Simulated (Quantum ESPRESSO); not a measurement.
# λ and ρ(T) of Ca (Fm-3m) from pw.x, ph.x and EPW, part 3 of 5

Aim: the electron–phonon coupling and the phonon-limited resistivity of Ca (Fm-3m), by Wannier interpolation to fine meshes.

Quantum ESPRESSO 7.5; DFT LDA, scalar-relativistic, plane waves, PseudoDojo 0.4.1 norm-conserving pseudopotentials.

So far. Step 3 (Ground state): The Fermi level lies at 5.588 eV and the pressure is -0.008 GPa. Step 4 (Phonons on the coarse mesh): The lowest mode off the zone centre lies at 53.1 cm⁻¹ and the highest of all solved modes at 179 cm⁻¹, so the solved wavevectors are stable. The acoustic modes at the centre lie within 6.5 cm⁻¹ of zero before the sum rule is imposed.

## 7. Wannier functions and couplings

Projections Ca s, p, d start 9 Wannier functions; states up to 2.5 eV over the Fermi level are frozen, and the projected functions are kept without the localisation step. Hamiltonian, force constants and couplings go to real space.

File epw1.in:

```
--
 &inputepw
    prefix='x',
    outdir='./tmp',
    dvscf_dir='./save',
    elph=.true.,
    etf_mem=1,
    nbndsub=9,
    bands_skipped='exclude_bands = 1-4',
    use_ws=.true.,
    vme='wannier',
    asr_typ='crystal',
    nk1=8,
    nk2=8,
    nk3=8,
    nq1=4,
    nq2=4,
    nq3=4,
    amass(1)=40.078,
    epwwrite=.true.,
    epwread=.false.,
    wannierize=.true.,
    num_iter=0,
    dis_win_max=34.66,
    dis_froz_max=8.088,
    proj(1)='Ca:s;p;d',
    wdata(1)='dis_num_iter = 600',
    wdata(2)='guiding_centres = .true.',
    wdata(3)='num_print_cycles = 50',
    wdata(4)='dis_mix_ratio = 0.7',
    band_plot=.true.,
    filkf='path.dat',
    filqf='path.dat',
    fsthick=100.0,
    efermi_read=.true.,
    fermi_energy=5.5885,
 /
```

On the command line:

```console
> OMP_NUM_THREADS=1 mpirun -n 8 epw.x -nk 8 -in epw1.in > epw1.out
```

Log:

```text
[the first part of the log is left out]
     Number of WS vectors for phonons       93
     Number of WS vectors for electron-phonon       93
     Maximum number of cores for efficient parallelization       93
     Inside velocity step 1
     Velocity matrix elements calculated
     Writing Hamiltonian, Dynamical matrix and EP vertex in Wann rep to file
     ===================================================================
     Memory usage:  VmHWM =       229Mb
                   VmPeak =       701Mb
     ===================================================================
     Using q-mesh file: path.dat
     WARNING: q-point weigths do not add up to 1 [loadqmesh_serial]
     Size of q point mesh for interpolation:         33
     Using k-mesh file: path.dat
     WARNING: k-point weigths do not add up to 1 [loadkmesh_para]
     Size of k point mesh for interpolation:         33
     Fermi energy coarse grid =   5.552852 eV
     ===================================================================
     Fermi energy is read from the input file: Ef =   5.588500 eV
     ===================================================================
     Skipping    4 occupied bands:
     The Fermi level will be determined with   2.00000 electrons
              ibndmin =     1  ebndmin =     1.365 eV
              ibndmax =     9  ebndmax =    20.539 eV
     Number of ep-matrix elements per pool :         1215 ~=    9.49 Kb (@ 8 bytes/ DP)
     We only need to compute       33 q-points
     ===================================================================
     Memory usage:  VmHWM =       229Mb
                   VmPeak =       701Mb
     ===================================================================
```

It took 18 min on 8 MPI ranks of Arm Neoverse N1, shared host; 2.4 h of CPU time.

Numbers from this step:

```yaml
r_m_s_error_of_the_interpolated_bands_from_2_ev_under_to_1_ev_over_the_fermi_level: 2 meV
largest_error_in_that_range: 5.8 meV
lowest_interpolated_frequency_on_the_path: 0 cm⁻¹
```

Electronic bands along the path, in eV, zero at the Fermi level; # counts the bands kept:

```
          point     #1     #2    #3    #4    #5
              K  -0.07   0.32  0.92  3.39  4.20
0.45 of the way  -2.32   1.13  1.87  2.84  3.10
              Γ  -4.22   2.33  2.33  2.33  3.53
0.56 of the way  -2.88   1.21  2.45  2.45  3.63
              L  -1.10  -0.03  2.21  2.21  4.31
0.43 of the way  -0.56  -0.04  1.62  2.58  4.17
              W   0.10   0.69  0.69  2.68  4.52
0.60 of the way  -0.42   0.45  1.06  3.77  4.51
              X  -0.62   0.41  1.19  4.30  4.51
```

The same for Wannier interpolation:

```
point     #1     #2    #3    #4    #5
    K  -0.07   0.32  0.92  3.56  4.25
    Γ  -4.22   2.33  2.33  2.33  3.67
    L  -1.10  -0.03  2.21  2.21  4.61
    W   0.10   0.69  0.69  2.82  4.66
    X  -0.62   0.41  1.19  4.62  4.62
```

The first set of electronic bands as a text plot (rows in eV, shown from -4.2 to 8.0 only):

```
    7.7 |      ***                  *             ** **
    7.2 |    ****                                   *  *********
    6.7 |******                      **                       ***
    6.2 | **                           **            **  *******
    5.7 |*                               *******     ********
    5.2 |                                       *******  ****
    4.7 |********                             ******   **********
    4.2 |***     ***                   ****************       ***
    3.7 |   ***     *******************                      *
    3.2 |****  **********                                  **
    2.7 |    ************      ******           ***********
    2.1 |         ****  ********     ***********
    1.6 |      ***  ****        ****            **
    1.1 |*   *******                *             ***      ******
    0.6 | ***                        ****            ************
    0.1 |***                             ******************
   -0.4 |   *                                   ****       ******
   -0.9 |    **                            *****
   -1.4 |                                **
   -1.9 |      **                      **
   -2.4 |        *                   **
   -3.0 |         **                *
   -3.5 |           ****        ****
   -4.0 |               ********
         K                 Γ               L            W       X
```

The phonon branches at the labelled points (cm⁻¹):

```
          point  branch 1  branch 2  branch 3
              K       118       142       168
0.45 of the way        59       110       134
              Γ         0         0         0
0.56 of the way        59        59       131
              L        81        81       165
0.43 of the way        94       117       163
              W       114       159       159
0.60 of the way       128       139       176
              X       134       134       179
```

The phonon branches as a text plot (rows in cm⁻¹):

```
    176 |                                                    ****
    168 |*                                 ***           ****
    161 | **                             **   ***********
    153 |   *                          **            **  **
    146 |********                    **             *      **
    138 |    **                                              ****
    131 |        *                  *             **         ***
    123 |      ** **                                       **
    116 |*                                      **     ****
    108 | **     *                **                ***
    101 |           **                        **  **
     93 |   *     **                            **
     86 |    **                 **          ****
     78 |           ****                 ***
     71 |      **                    ****
     64 |                      *
     56 |        *    ***           *
     49 |         **              **
     41 |               *
     34 |           **       ** **
     26 |             ** **    *
     19 |                **
     11 |               *    **
      4 |                ****
         K                 Γ               L            W       X
```

Near the Fermi level the interpolated bands miss those of pw.x by 2 meV r.m.s. and 6 meV at most, each level matched to the nearest interpolated one; the r.m.s. value is under the 60 meV set for going on.

## 8. Coupling and Tc: fine k 20×20×20, q 10×10×10, width 0.15 eV, window 0.61 eV

The couplings are interpolated to a fine mesh near the Fermi level; their sum gives α²F and λ, and the linearised gap equation gives Tc.

File a2f-1.in:

```
--
 &inputepw
    prefix='x',
    outdir='./tmp',
    dvscf_dir='./save',
    elph=.true.,
    etf_mem=1,
    nbndsub=9,
    bands_skipped='exclude_bands = 1-4',
    use_ws=.true.,
    vme='wannier',
    asr_typ='crystal',
    nk1=8,
    nk2=8,
    nk3=8,
    nq1=4,
    nq2=4,
    nq3=4,
    amass(1)=40.078,
    epwwrite=.false.,
    epwread=.true.,
    wannierize=.false.,
    nkf1=20,
    nkf2=20,
    nkf3=20,
    nqf1=10,
    nqf2=10,
    nqf3=10,
    mp_mesh_k=.true.,
    ephwrite=.true.,
    eliashberg=.true.,
    liso=.true.,
    limag=.true.,
    tc_linear=.true.,
    tc_linear_solver='lapack',
    fsthick=0.61,
    degaussw=0.15,
    degaussq=0.5,
    nqstep=500,
    muc=0.13,
    wscut=0.3,
    nsiter=500,
    nstemp=7,
    temps=0.5 1.0 2.0 4.0 8.0 16.0 32.0,
 /
```

On the command line:

```console
> OMP_NUM_THREADS=1 mpirun -n 8 epw.x -nk 8 -in a2f-1.in > a2f-1.out
```

Log:

```text
[the first part of the log is left out]
                  Fermi level (eV) =    0.558101889532802D+01
     DOS(states/spin/eV/Unit Cell) =    0.767199648999627D+00
            Electron smearing (eV) =    0.150000000000000D+00
                 Fermi window (eV) =    0.610000000000000D+00
     Finish writing .ephmat files
     ===================================================================
     Memory usage:  VmHWM =        47Mb
                   VmPeak =       523Mb
     ===================================================================
     Finish writing dos file x.dos
     Finish writing phdos files x.phdos and x.phdos_proj
     ===================================================================
     Solve isotropic Eliashberg equations
     ===================================================================
     Finish reading freq file
                  Fermi level (eV) =     5.5810188953E+00
     DOS(states/spin/eV/Unit Cell) =     7.6719964900E-01
            Electron smearing (eV) =     1.5000000000E-01
                 Fermi window (eV) =     6.1000000000E-01
     Nr irreducible k-points within the Fermi shell =       130 out of       256
           2 bands within the Fermi window
     Finish reading egnv file
     Max nr of q-points =       540
     Finish reading ikmap files
     Start reading .ephmat files
     Finish reading .ephmat files
     a2f file is not found to estimate initial gap: calculating a2f files
     Finish reading a2f file
     Electron-phonon coupling strength =    0.1181142
     Estimated Tc using McMillan expression = ******** K for muc =   0.1300
     Estimated Tc using Allen-Dynes modified McMillan expression = ******** K
     Estimated Tc using SISSO machine learning model = ******** K
     Estimated w_log =  10.7307 meV
     Estimated BCS superconducting gap using McMillan Tc = ******** meV
     Start: Solving (isotropic) linearized Eliashberg equation with solver = lapack
     For the first Temp.    0.50  K
       Total number of frequency points nsiw(     1) =   1108
       Cutoff frequency wscut =     0.3001
     Superconducting transition temp. Tc is the one which has Max. eigenvalue close to 1
      -----------------------------------------------------------------
             Temp.       Max.         nsiw     wscut    Nr. of iters
             (K)       eigenvalue    (itemp)   (eV)      to Converge
      -----------------------------------------------------------------
             0.50      0.1804768     1108      0.3001        1
             1.00      0.1548407      554      0.3002        1
             2.00      0.1278217      277      0.3005        1
             4.00      0.0994670      139      0.3021        1
             8.00      0.0699119       69      0.3010        1
            16.00      0.0415696       35      0.3075        1
            32.00      0.0176093       17      0.3032        1
      -----------------------------------------------------------------
     Finish: Solving (isotropic) linearized Eliashberg equation
```

Elapsed: 2.9 min, on 8 MPI ranks; 23 min of CPU time.

This step gave:

* coupling constant λ: 0.1181
* log mean phonon energy ħω_log: 10.73 meV
* density of states at the Fermi level: 0.7672 states/eV a spin and cell
* Fermi level on the fine mesh: 5.581 eV

The a2F by phonon energy; read off at these points:

```
phonon energy (meV)      a2F
               1.00        0
               1.50   8.4e-5
               2.00  0.00275
               2.50   0.0145
               3.00   0.0116
               3.50  0.00148
               4.00   3.2e-4
               4.50  0.00650
               5.00   0.0264
               5.33   0.0304
               5.50   0.0265
               6.00   0.0125
               6.50   0.0108
               7.00   0.0245
               7.29   0.0263
               7.50   0.0244
               8.00   0.0137
               8.50   0.0105
               9.00   0.0215
               9.50   0.0299
              10.00   0.0274
              10.50   0.0287
              11.00   0.0341
              11.50   0.0349
              12.00   0.0277
              12.50   0.0292
              13.00   0.0317
              13.50   0.0360
              14.00   0.0494
              14.33   0.0528
              14.50   0.0501
              15.00   0.0328
              15.50   0.0307
              16.00   0.0391
              16.50   0.0373
              17.00   0.0557
              17.50   0.0643
              18.00   0.0797
              18.24   0.0900
              18.50   0.0858
              19.00   0.0867
              19.50    0.136
              19.81    0.145
              20.00    0.138
              20.50   0.0735
              21.00   0.0207
              21.50  0.00883
              22.00  0.00458
              22.50   8.0e-4
              23.00   6.9e-5
              23.50        0
```

λ = 0.118 and ħω_log = 10.7 meV. λ lies under μ*(1 + 0.62 λ), so McMillan's formula has no transition, whatever the log prints for it. The eigenvalue stays under 1 down to 0.5 K.

## 9. Resistivity: fine k 24×24×24, q 12×12×12, adaptive width, window 0.32 eV

The Boltzmann equation is solved by iteration on a fine mesh; only states within the window around the Fermi level enter.

File bte-1.in:

```
--
 &inputepw
    prefix='x',
    outdir='./tmp',
    dvscf_dir='./save',
    elph=.true.,
    etf_mem=1,
    nbndsub=9,
    bands_skipped='exclude_bands = 1-4',
    use_ws=.true.,
    vme='wannier',
    asr_typ='crystal',
    nk1=8,
    nk2=8,
    nk3=8,
    nq1=4,
    nq2=4,
    nq3=4,
    amass(1)=40.078,
    epwwrite=.false.,
    epwread=.true.,
    wannierize=.false.,
    nkf1=24,
    nkf2=24,
    nkf3=24,
    nqf1=12,
    nqf2=12,
    nqf3=12,
    mp_mesh_k=.true.,
    scattering=.true.,
    iterative_bte=.true.,
    epmatkqread=.false.,
    assume_metal=.true.,
    int_mob=.false.,
    carrier=.false.,
    ngaussw=-99,
    mob_maxiter=200,
    broyden_beta=0.7,
    fsthick=0.32,
    degaussw=0.0,
    nstemp=6,
    temps=150 200 273 300 400 500,
    restart=.false.,
    selecqread=.false.,
 /
```

On the command line:

```console
> OMP_NUM_THREADS=1 mpirun -n 8 epw.x -nk 8 -in bte-1.in > bte-1.out
```

Log:

```text
[the first part of the log is left out]
     =============================================================================================
     Start solving iterative Boltzmann Transport Equation
     =============================================================================================
     Iteration number:         1
     =============================================================================================
       Temp     Fermi        DOS        Population SR                 Conductivity
        [K]      [eV]    [states/Ry] [carriers per cell]               [Ohm.cm]^-1
     =============================================================================================
      150.000   5.5772   0.94175E+00   0.17602E-14    0.777483E+05    0.178104E-12   -0.238441E-12
                                      -0.64393E-14   -0.180228E-12    0.777483E+05    0.199628E-12
                                      -0.48931E-14    0.299154E-12    0.999958E-13    0.777483E+05
      200.000   5.5781   0.11543E+01  -0.19476E-16    0.632715E+05   -0.113322E-13   -0.292897E-13
                                       0.66613E-14   -0.808758E-13    0.632715E+05    0.677598E-12
                                       0.12425E-13   -0.392451E-13    0.518154E-12    0.632715E+05
      273.000   5.5790   0.21385E+01   0.87071E-15    0.513569E+05   -0.124667E-14   -0.194029E-13
                                      -0.31086E-14    0.586326E-13    0.513569E+05   -0.477613E-12
                                      -0.35614E-14    0.508078E-15   -0.318325E-12    0.513569E+05
      300.000   5.5791   0.24957E+01  -0.16103E-16    0.484467E+05   -0.708484E-13    0.502437E-13
                                      -0.25535E-14   -0.806570E-13    0.484467E+05   -0.396158E-13
                                      -0.62253E-14   -0.948915E-14   -0.396158E-13    0.484467E+05
      400.000   5.5794   0.31276E+01  -0.11390E-16    0.414743E+05   -0.708548E-15   -0.195841E-13
                                      -0.35527E-14   -0.206265E-13    0.414743E+05   -0.278543E-12
                                       0.88248E-15    0.401487E-13   -0.218810E-12    0.414743E+05
      500.000   5.5792   0.26406E+01  -0.81136E-17    0.376290E+05   -0.204927E-13    0.101874E-13
                                       0.23870E-14   -0.303761E-13    0.376290E+05    0.599934E-13
                                       0.17168E-14    0.231908E-15   -0.198771E-12    0.376290E+05
                                                      0.777483E+05    Max error
     [...]
     Iteration number:        22
     =============================================================================================
       Temp     Fermi        DOS        Population SR                 Conductivity
        [K]      [eV]    [states/Ry] [carriers per cell]               [Ohm.cm]^-1
     =============================================================================================
      150.000   5.5772   0.94175E+00  -0.16160E-16    0.798991E+05   -0.807385E-13   -0.946465E-14
                                      -0.41078E-14    0.118435E-12    0.798991E+05    0.817023E-12
                                       0.31005E-14    0.801346E-13    0.163337E-11    0.798991E+05
      200.000   5.5781   0.11543E+01  -0.19452E-16    0.651109E+05   -0.212860E-13    0.603098E-13
                                       0.85487E-14   -0.310979E-13    0.651109E+05   -0.696569E-12
                                       0.26548E-14   -0.148755E-12   -0.796280E-12    0.651109E+05
      273.000   5.5790   0.21385E+01  -0.17442E-16    0.528563E+05   -0.609775E-13    0.204190E-13
                                       0.44409E-15   -0.508768E-13    0.528563E+05    0.837131E-12
                                      -0.87211E-17    0.100063E-12   -0.787725E-13    0.528563E+05
      300.000   5.5791   0.24957E+01  -0.16075E-16    0.498540E+05    0.386636E-13    0.104218E-13
                                       0.35527E-14    0.128409E-12    0.498540E+05   -0.377481E-12
                                      -0.80377E-17   -0.393556E-13    0.239914E-12    0.498540E+05
      400.000   5.5794   0.31276E+01  -0.11369E-16    0.426488E+05   -0.504846E-13   -0.962861E-14
                                       0.44409E-15   -0.704034E-13    0.426488E+05   -0.557141E-12
                                       0.13266E-14   -0.195841E-13   -0.991896E-13    0.426488E+05
      500.000   5.5792   0.26406E+01  -0.80997E-17    0.386658E+05   -0.105363E-13    0.300984E-13
                                       0.16098E-14   -0.204203E-13    0.386658E+05    0.159392E-12
                                      -0.40501E-17   -0.972344E-14    0.995815E-13    0.386658E+05
                                                      0.430955E-06    Max error
```

The job ended after 3.1 min (8 MPI ranks).

This step gave:

* iterations: 22
* resistivity at 300 K: 20.06 μΩ cm

Resistivity, by row:

```
T (K)  rho_xx (μΩ cm)  rho_yy  rho_zz  relaxation-time approximation, mean of the axes (μΩ cm)
  150           12.52   12.52   12.52                                                    11.48
  200           15.36   15.36   15.36                                                    14.14
  273           18.92   18.92   18.92                                                    17.57
  300           20.06   20.06   20.06                                                     18.7
  400           23.45   23.45   23.45                                                    22.14
  500           25.86   25.86   25.86                                                    24.72
```

ρ(300 K) = 20.1 μΩ cm; the relaxation-time start gave 18.7. One mesh does not show convergence. The largest adaptive width printed is 0.20 eV, against a window of 0.32 eV outside which no state is counted.

[end of part 3 of 5]

[The logs of pw.x and epw.x are selected lines.]

[Logs are printed without paths, hosts, clocks, repeated set-up lines and the standing remarks that a program may print on its own settings, such as how far it seeks lower states.]

[Hosts, paths, dates, database ids (printed as entryN), source tags and the programs' standing remarks are cut or masked in the printed files.]
